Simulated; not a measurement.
# GaN (F-43m): Se_N, q = −1

One charge state (−1) of a substitutional impurity in GaN (F-43m), run in a cell of 54 host atoms with 1 N taken out and 1 Se put in.

Method: plane-wave PAW DFT, r2SCAN; relaxation and single points of a defect supercell at fixed charge in a uniform background.

**1. The structure**

The cell holds 54 atoms: 27 Ga, 26 N and 1 Se. Its edges and angles: a = 9.542 Å, b = 9.542 Å, c = 9.542 Å, α = 60.0°, β = 60.0°, γ = 60.0°. It derives from GaN (space group F-43m). Nearest the centre at fractional (0.417, 0.417, 0.417): Se28 at 0.00 Å, Ga45 at 1.95 Å, Ga33 at 1.95 Å, Ga29 at 1.95 Å, Ga27 at 1.95 Å, N46 at 3.18 Å, N34 at 3.18 Å, N44 at 3.18 Å. The cell carries charge −1.

Structure file:

```xyz
54
Lattice="0.0000 6.7473 6.7473 6.7473 0.0000 6.7473 6.7473 6.7473 0.0000" Properties=species:S:1:pos:R:3 pbc="T T T"
Ga    0.0000    0.0000    0.0000
N     1.1245    1.1245    1.1245
Ga    2.2491    2.2491    0.0000
N     3.3736    3.3736    1.1245
Ga    4.4982    4.4982    0.0000
N     5.6227    5.6227    1.1245
Ga    2.2491    0.0000    2.2491
N     3.3736    1.1245    3.3736
Ga    4.4982    2.2491    2.2491
N     5.6227    3.3736    3.3736
Ga    6.7473    4.4982    2.2491
N     7.8718    5.6227    3.3736
Ga    4.4982    0.0000    4.4982
N     5.6227    1.1245    5.6227
Ga    6.7473    2.2491    4.4982
N     7.8718    3.3736    5.6227
Ga    8.9964    4.4982    4.4982
N    10.1209    5.6227    5.6227
Ga    0.0000    2.2491    2.2491
N     1.1245    3.3736    3.3736
Ga    2.2491    4.4982    2.2491
N     3.3736    5.6227    3.3736
Ga    4.4982    6.7473    2.2491
N     5.6227    7.8718    3.3736
Ga    2.2491    2.2491    4.4982
N     3.3736    3.3736    5.6227
Ga    4.4982    4.4982    4.4982
Se    5.6227    5.6227    5.6227
Ga    6.7473    6.7473    4.4982
N     7.8718    7.8718    5.6227
Ga    4.4982    2.2491    6.7473
N     5.6227    3.3736    7.8718
Ga    6.7473    4.4982    6.7473
N     7.8718    5.6227    7.8718
Ga    8.9964    6.7473    6.7473
N    10.1209    7.8718    7.8718
Ga    0.0000    4.4982    4.4982
N     1.1245    5.6227    5.6227
Ga    2.2491    6.7473    4.4982
N     3.3736    7.8718    5.6227
Ga    4.4982    8.9964    4.4982
N     5.6227   10.1209    5.6227
Ga    2.2491    4.4982    6.7473
N     3.3736    5.6227    7.8718
Ga    4.4982    6.7473    6.7473
N     5.6227    7.8718    7.8718
Ga    6.7473    8.9964    6.7473
N     7.8718   10.1209    7.8718
Ga    4.4982    4.4982    8.9964
N     5.6227    5.6227   10.1209
Ga    6.7473    6.7473    8.9964
N     7.8718    7.8718   10.1209
Ga    8.9964    8.9964    8.9964
N    10.1209   10.1209   10.1209
```

Known beforehand: the electronic dielectric constant, 6.00, and the static one, 10.56, computed on the host (DFPT, PBEsol, on the r2SCAN cell), and a cell off the functional's own equilibrium shifts the ionic part.

The cell's shortest repeat is 9.5 Å.

**2. Relaxing the atoms, r2SCAN**

Random displacements of about 0.05 Å break the site symmetry at the start, so that the relaxation can reach a distorted minimum if there is one. Forces are taken on a 2×2×2 shifted mesh. The cell holds 1 electron more than the neutral one, with a uniform background that keeps it neutral on the whole.

Input file qm1.relax/input.yaml:

```yaml
crystal:
  lattice:
    - [0.0, 2.24909694, 2.24909694]
    - [2.24909694, 0.0, 2.24909694]
    - [2.24909694, 2.24909694, 0.0]
  atoms:
    - { symbol: Ga, position: [0.0, 0.0, 0.0] }
    - { symbol: "N", position: [0.25, 0.25, 0.25] }
  supercell: [3, 3, 3]
  defects: [{ substitution: { at: 27, symbol: Se } }]
total_charge: -1
basis:
  ecutwfc: 500
  xc_grid: 2
hamiltonian:
  xc: r2scan
  pseudopotentials: { kind: paw, paw: { folder: soft_1 } }
kpoints:
  mp_grid: { grid: [2, 2, 2], shift: [0.5, 0.5, 0.5] }
scf:
  occupations: { method: fixed }
  max_iter: 60
output:
  forces: true
  charged_corrections: { epsilon: 6.0, static_epsilon: 10.56 }
relax:
  f_tol: 0.02
  max_steps: 80
  random_displacement: { amplitude: 0.05, seed: 2468 }
checkpoint:
  write: "../qm1.relax.run"
  compress: false
  write_wavefunctions: true
  write_every: 100000
```

Started as:

```console
$ dft run input.yaml --threads 8 --pin off --max-ram 15073MiB --backend cpu --events-out ev --progress --plain --runs-dir out
```

Numbers of over 12 decimals in the logs are rounded to 6 here.

The program printed:

```text
[... repeated set-up lines and file paths are left out, and long positions are rounded to six places ...]
Engine: dft, x86_64-unknown-linux-gnu
Pseudopotentials: kind: paw
Pseudopotential: Ga, paw, valence charge 13, recommended cutoff 500 eV (meta_gga), soft_1/Ga.paw
Pseudopotential: N, paw, valence charge 5, recommended cutoff 500 eV (meta_gga), soft_1/N.paw
Pseudopotential: Se, paw, valence charge 16, recommended cutoff 500 eV (meta_gga), soft_1/Se.paw
Functional definition: r2SCAN
  parameter k0 = 0.174
  parameter k1 = 0.065
  parameter a1 = 4.9479
  exchange = r2scan_x(k0 = k0, k1 = k1, a1 = a1)
  correlation = r2scan_c
Crystal: 54 atoms, lattice volume = 614.353 Å³
Basis set: ecut = 500 eV, 15593 PW (Γ), exchange–correlation on 144×144×144 points (8 copies of the dense FFT grid, shifted against one another)
Bands: 303, of which v1, the nominal top of the filled ones, is band 249 counted from 1 (248 counted from 0)
Symmetry: 1 space group operations
k-points: 4 of 8 (time reversal used)
Non-local potential: Ga, projectors of the file, l = 0: 2, l = 1: 2, l = 2: 3, l = 3: 1
Non-local potential: N, projectors of the file, l = 0: 2, l = 1: 2, l = 2: 1
Non-local potential: Se, projectors of the file, l = 0: 2, l = 1: 2, l = 2: 3, l = 3: 1
PAW form: soft (Blöchl's): semilocal exchange-correlation on the pseudo side does not see the compensation charge
PAW frozen core: Ga, regenerated for the run's functional (the file was generated under x = pbe(κ = 0.804, μ = 0.219515), c = pbe(β = 0.066725))
PAW frozen core: N, regenerated for the run's functional (the file was generated under x = pbe(κ = 0.804, μ = 0.219515), c = pbe(β = 0.066725))
PAW frozen core: Se, regenerated for the run's functional (the file was generated under x = pbe(κ = 0.804, μ = 0.219515), c = pbe(β = 0.066725))
PAW one-centre angular grid: Ga, 590 points (default); XC on 160 Gauss nodes
PAW one-centre angular grid: N, 302 points (default); XC on 160 Gauss nodes
PAW one-centre angular grid: Se, 590 points (default); XC on 160 Gauss nodes
Initial density: superposition of atomic densities (chi_scale 0.1, normalization cell, long waves kept (reshape's long-wave potential 0.03 eV rms))
Initial wavefunctions: pseudopotential atomic-orbital guess
Functional: x = r2scan, c = r2scan; τ floored in thin density (d = 2e-4 eV/Å³)
SCF iter   1: F=—  HF=-117841.502480 eV  |F-HF|=—  |Δ(HF+E_count)|=         —  Δρ=1.10e-1  dr2=6.63e1  dr2_τ=7.86e0  ethr=3.10e-3  ⟨swp⟩=4.0  Hψ=3231  notcnv=0  defer=203
preconditioner: auto → Resta (q_TF=auto, 2.634 Å⁻¹)  ε∞=4.5  [insulator: Δε(μ)=0.573 eV  Ē_g=17.733 eV  n_scr=180 (ndim 8)  ℏωp=33.1 eV  f_vac=0.000  ε∞_Penn≈4.5]
SCF iter   2: F=—  HF=-117828.520244 eV  |F-HF|=—  |Δ(HF+E_count)|=    1.30e1  Δρ=4.98e-2  dr2=7.97e0  dr2_τ=1.12e0  ethr=3.10e-3  ⟨swp⟩=3.0  Hψ=2329  notcnv=0  defer=205
SCF iter   3: F=—  HF=-117829.772828 eV  |F-HF|=—  |Δ(HF+E_count)|=    1.25e0  Δρ=1.88e-2  dr2=1.46e0  dr2_τ=9.48e-2  ethr=1.60e-3  ⟨swp⟩=2.0  Hψ=1034  notcnv=0  defer=201
SCF iter   4: F=—  HF=-117829.747164 eV  |F-HF|=—  |Δ(HF+E_count)|=   2.57e-2  Δρ=3.07e-3  dr2=5.23e-2  dr2_τ=4.02e-3  ethr=2.93e-4  ⟨swp⟩=2.0  Hψ=1340  notcnv=0  defer=203
SCF iter   5: F=—  HF=-117829.756408 eV  |F-HF|=—  |Δ(HF+E_count)|=   9.24e-3  Δρ=2.28e-3  dr2=1.60e-2  dr2_τ=5.87e-4  ethr=1.05e-5  ⟨swp⟩=2.5  Hψ=2021  notcnv=0  defer=208
SCF iter   6: F=—  HF=-117829.756322 eV  |F-HF|=—  |Δ(HF+E_count)|=   8.66e-5  Δρ=8.34e-4  dr2=3.87e-3  dr2_τ=8.83e-5  ethr=3.20e-6  ⟨swp⟩=2.8  Hψ=2002  notcnv=0  defer=208
SCF iter   7: F=—  HF=-117829.756687 eV  |F-HF|=—  |Δ(HF+E_count)|=   3.65e-4  Δρ=2.49e-4  dr2=3.90e-4  dr2_τ=2.44e-5  ethr=7.77e-7  ⟨swp⟩=2.0  Hψ=2216  notcnv=0  defer=208
SCF iter   8: F=—  HF=-117829.756649 eV  |F-HF|=—  |Δ(HF+E_count)|=   3.77e-5  Δρ=6.99e-5  dr2=2.83e-5  dr2_τ=1.37e-6  ethr=7.84e-8  ⟨swp⟩=2.0  Hψ=2010  notcnv=0  defer=208
SCF iter   9: F=-117829.756657 eV  HF=-117829.756658 eV  |F-HF|=5.54e-7  |Δ(HF+E_count)|=   8.46e-6  Δρ=1.65e-5  dr2=1.33e-6  dr2_τ=1.16e-7  ethr=2.01e-9  ⟨swp⟩=4.0  Hψ=4019  notcnv=0
SCF 1 converged in 9 iterations: F = -117829.756657 eV  dr2 = 1.33e-6
  greatest PAW one-centre occupation: 1.000 electrons in one spin orbital (limit 2), on the Se atom at site 27 (counted from 0), in its partial waves of l = 2
relax step   1: F+E_penalty+E_count = -117829.75665725 eV  Δ(F+E_penalty+E_count) = +0.000e0 eV  max|allowed force component| = 7.622e0 eV/Å  Δτ_max = 0.0000 Å  (9 SCF iters, dr2 threshold 1.00e-5 eV, accepted)
[... the SCF cycles and remarks between the steps are left out from here to the last step ...]
relax step   2: F+E_penalty+E_count = -117835.83943257 eV  Δ(F+E_penalty+E_count) = -6.083e0 eV  max|allowed force component| = 3.039e0 eV/Å  Δτ_max = 0.1949 Å  (7 SCF iters, dr2 threshold 1.00e-4 eV, accepted)
relax step   3: F+E_penalty+E_count = -117837.80929597 eV  Δ(F+E_penalty+E_count) = -1.970e0 eV  max|allowed force component| = 2.780e-1 eV/Å  Δτ_max = 0.2000 Å  (7 SCF iters, dr2 threshold 1.00e-4 eV, accepted)
relax step   4: F+E_penalty+E_count = -117837.83449305 eV  Δ(F+E_penalty+E_count) = -2.520e-2 eV  max|allowed force component| = 4.077e-2 eV/Å  Δτ_max = 0.0164 Å  (6 SCF iters, dr2 threshold 4.83e-6 eV, accepted)
SCF iter   1: F=—  HF=-117837.834890 eV  |F-HF|=—  |Δ(HF+E_count)|=         —  Δρ=4.35e-4  dr2=5.40e-4  dr2_τ=8.57e-4  ethr=8.41e-7  ⟨swp⟩=4.0  Hψ=2745  notcnv=0  defer=207
SCF iter   2: F=—  HF=-117837.835329 eV  |F-HF|=—  |Δ(HF+E_count)|=   4.39e-4  Δρ=2.24e-4  dr2=1.09e-4  dr2_τ=2.04e-6  ethr=1.08e-7  ⟨swp⟩=2.0  Hψ=2304  notcnv=0  defer=199
SCF iter   3: F=—  HF=-117837.835341 eV  |F-HF|=—  |Δ(HF+E_count)|=   1.24e-5  Δρ=4.77e-5  dr2=1.71e-5  dr2_τ=1.34e-6  ethr=2.20e-8  ⟨swp⟩=2.0  Hψ=1942  notcnv=0  defer=197
SCF iter   4: F=—  HF=-117837.835305 eV  |F-HF|=—  |Δ(HF+E_count)|=   3.60e-5  Δρ=1.82e-5  dr2=2.05e-6  dr2_τ=2.02e-7  ethr=3.44e-9  ⟨swp⟩=2.0  Hψ=1984  notcnv=0  defer=197
SCF iter   5: F=—  HF=-117837.835305 eV  |F-HF|=—  |Δ(HF+E_count)|=   3.96e-7  Δρ=6.57e-6  dr2=2.95e-7  dr2_τ=9.54e-9  ethr=4.12e-10  ⟨swp⟩=2.0  Hψ=1991  notcnv=0  defer=197
SCF iter   6: F=-117837.835305 eV  HF=-117837.835305 eV  |F-HF|=5.21e-8  |Δ(HF+E_count)|=   3.42e-8  Δρ=2.67e-6  dr2=4.00e-8  dr2_τ=3.19e-9  ethr=2.01e-11  ⟨swp⟩=4.0  Hψ=4152  notcnv=0
SCF 5 converged in 6 iterations: F = -117837.835305 eV  dr2 = 4.00e-8
relax step   5: F+E_penalty+E_count = -117837.83530540 eV  Δ(F+E_penalty+E_count) = -8.124e-4 eV  max|allowed force component| = 1.713e-2 eV/Å  Δτ_max = 0.0023 Å  (6 SCF iters, accepted)
NSCF: frozen V_eff on 4 k-points
the band table was solved once a step of the walk had ended and its energy, with any forces and stress, was formed, with the checks that follow a solve (4807 applications of the Hamiltonian). They found nothing against the state; [...]
iter 1 solved again at ethr=8.02e-12 eV; its pass at ethr=3.10e-3 eV (dr2=3.99e-8 eV) is discarded
SCF iter   1: F=—  HF=-117837.835305 eV  |F-HF|=—  |Δ(HF+E_count)|=         —  Δρ=2.67e-6  dr2=4.00e-8  dr2_τ=3.18e-9  ethr=8.02e-12  ⟨swp⟩=1.0  Hψ=3372  notcnv=0
SCF iter   2: F=-117837.835305 eV  HF=-117837.835305 eV  |F-HF|=2.91e-9  |Δ(HF+E_count)|=   1.43e-8  Δρ=1.21e-6  dr2=9.71e-9  dr2_τ=5.40e-10  ethr=8.02e-12  ⟨swp⟩=4.0  Hψ=3302  notcnv=0
SCF 6 converged in 2 iterations: F = -117837.835305 eV  dr2 = 9.71e-9
NSCF: frozen V_eff on 4 k-points
the band table was solved once a step of the walk had ended and its energy, with any forces and stress, was formed, with the checks that follow a solve (3588 applications of the Hamiltonian). They found nothing against the state; [...]
SCF converged after 2 iterations
Free energy (F): -117837.835305 eV
Harris-Foulkes:  -117837.835305 eV  (|F-HF|=2.91e-9)
Internal energy: -117837.835305 eV  (E = F + TS)
E sigma→0 (E₀):  -117837.835305 eV
Fermi energy:    13.396978 eV
--- Per-component energies (eV) ---
  E_band       = -623.147162
  E_kinetic    = 6523.045834
  E_local      = -40031.768541  (includes V_loc(G=0)·N_el)
  E_nonlocal   = -1821.655863
  E_hartree    = 25348.513358
  E_xc         = -3174.727150
  E_vxc        = -3830.168944  (∫ρ·V_xc dr)
  E_paw        = -59821.350977  (= ΣΔE_a)
  E_vpaw       = -12367.931674  (= ΣTr[D̂ρ^β])
  E_aug_tail   = 0.000562  (compensation charges beyond the density's cutoff)
  E_vtau       = 208.304636  (kinetic-family band-sum trace: ∫τ·v_τ [+ j·A + Jᵃ·Aᵃ] dr)
  E_ewald      = -44839.726319
  E_core_change = -20.166209  (= ΣΔE_core)
  E_smearing   = -0.000000  (= −TS)
  E_closure    = 0.000000  (closes the sum)
  E_deformation_potential = -18.432533  (in the stress; not in F)
  Σ components = -117837.835305   (vs F -117837.835305, Δ=0.00e0)
--- Forces (eV/Å), atoms counted from 1 ---
  atom   1  Ga    -0.00174527     0.00221326    -0.00281586
  atom   2  N      0.00352209     0.00043583    -0.00151206
  [... 24 atoms left out ...]
  atom  27  Ga    -0.01130174    -0.01409319    -0.00966604
  atom  28  Se     0.01112593    -0.00085173     0.01260138
  atom  29  Ga    -0.00133158     0.00173560    -0.00445473
  atom  30  N      0.00157742    -0.00159283     0.00061906
  [... 2 atoms left out ...]
  atom  33  Ga    -0.01607602     0.01095550    -0.01713378
  atom  34  N      0.00174879    -0.00235044    -0.00018061
  [... 5 atoms left out ...]
  atom  40  N      0.00422150    -0.00351953     0.00115819
  [... 3 atoms left out ...]
  atom  44  N      0.00418072     0.00586559    -0.00424452
  atom  45  Ga     0.00110411    -0.00483441     0.00125985
  atom  46  N      0.00072430    -0.00519081    -0.00475555
  [... 8 atoms left out ...]
  max |Σ_I F_I| component: 3.34e-3 eV/Å
--- Charged-cell corrections in eV (Makov–Payne, q = -1.000 e, ε = 10.560) ---
  F (periodic)     = -117837.835305  (uncorrected; the corrections below are reported, never added to it)
  E_corr1          = +0.231646  (monopole, q²α_M/2εL)
  F Makov-Payne    = -117837.603659  (F + E_corr1; no measured alignment; for a localised charge, not one spread in a band: unchecked)
  no potential alignment in this run, which stands beside a crystal: run the host's input off dft write-host-input, and read the two finished runs by dft place-levels (neither reads a slab, a wire or a sheet, whose cell leaves a vacuum)
--- Band table (eV) ---
  k-point 0: bands = ["-37.7444", "-37.7439", "-37.7434", "-37.7330", [... 295 left out ...] "19.2404", "19.4728", "20.2177", "20.2981"]
  k-point 1: bands = ["-37.7444", "-37.7439", "-37.7434", "-37.7330", [... 295 left out ...] "18.9404", "19.2538", "19.5864", "19.8652"]
  [... further k-points left out ...]
--- Relaxed structure (5 steps of the walk, 5 accepted, 0 SCFs on fresh bases) ---
  F+E_penalty+E_count = -117837.83530540 eV   max|allowed force component| = 1.713e-2 eV/Å
  atoms:
    - { symbol: Ga, position: [-0.000886, 0.000362, -0.000449] }
    - { symbol: N, position: [0.081962, 0.083237, 0.082364] }
    [... 24 atoms left out ...]
    - { symbol: Ga, position: [0.316799, 0.317925, 0.317243] }
    - { symbol: Se, position: [0.415849, 0.417590, 0.416045] }
    - { symbol: Ga, position: [0.317075, 0.318299, 0.713167] }
    - { symbol: N, position: [0.417195, 0.418351, 0.753779] }
    [... 2 atoms left out ...]
    - { symbol: Ga, position: [0.316658, 0.715269, 0.317108] }
    - { symbol: N, position: [0.417394, 0.754391, 0.417839] }
    [... 5 atoms left out ...]
    - { symbol: N, position: [0.753074, 0.077396, 0.417972] }
    [... 3 atoms left out ...]
    - { symbol: N, position: [0.753087, 0.418647, 0.076740] }
    - { symbol: Ga, position: [0.713116, 0.318055, 0.317466] }
    - { symbol: N, position: [0.753274, 0.418411, 0.417725] }
    [... 8 atoms left out ...]
```

Elapsed: 2.8 min, on 8 threads of Intel Xeon Platinum 8259CL at 2.50GHz (Skylake/Cascade Lake), shared host; peak memory 5.6 GiB; 21 min of CPU time.

The steps of the relaxation:

| step | energy less that of the first step (eV) | largest force component (eV/Å) |
| --- | --- | --- |
| 1 | 0.0000 | 7.6224 |
| 2 | -6.0828 | 3.0390 |
| 3 | -8.0526 | 0.2780 |
| 4 | -8.0778 | 0.0408 |
| 5 | -8.0786 | 0.0171 |

The atoms that moved most (Å, from the sites as typed, ahead of the random displacement, the mean shift of all atoms taken out):

```
atom      dx      dy      dz  length
Ga33   0.215  -0.217   0.215   0.374
Ga27  -0.216  -0.215  -0.216   0.373
Ga45  -0.213   0.211   0.210   0.366
Ga29   0.209   0.209  -0.211   0.363
 N32  -0.020  -0.035   0.034   0.053
 N16   0.035  -0.034  -0.020   0.053
 N40  -0.034   0.034  -0.020   0.053
 N44  -0.034  -0.019   0.034   0.052
```

The largest force component ends at 0.0171 eV/Å, within the tolerance of 0.02 eV/Å. The energy fell by 8.08 eV, counted from the randomly displaced start.

Neighbours of Se28 at the end:

| atom | distance (Å) |
| --- | --- |
| Ga29 | 2.315 |
| Ga45 | 2.316 |
| Ga27 | 2.318 |
| Ga33 | 2.319 |
| N26 | 3.222 |
| N10 | 3.224 |
| N32 | 3.226 |
| N22 | 3.226 |
| N16 | 3.227 |
| N44 | 3.228 |
| N34 | 3.230 |
| N12 | 3.230 |
| N46 | 3.232 |
| N40 | 3.232 |
| N30 | 3.233 |
| N24 | 3.233 |

(Part 1 of 2 ends here.)

[Logs are printed without paths, hosts, clocks, repeated set-up lines and the standing remarks that a program may print on its own settings, such as how far it seeks lower states.]

[Hosts, paths, dates, database ids (printed as entryN), source tags and the programs' standing remarks are cut or masked in the printed files.]

[A defect's name tells the site on which it was built; relaxed atoms can leave that site.]

[For some hosts the program warned that the k-mesh of the response run may be too coarse for force constants and the static dielectric constant; such warnings are not shown here.]
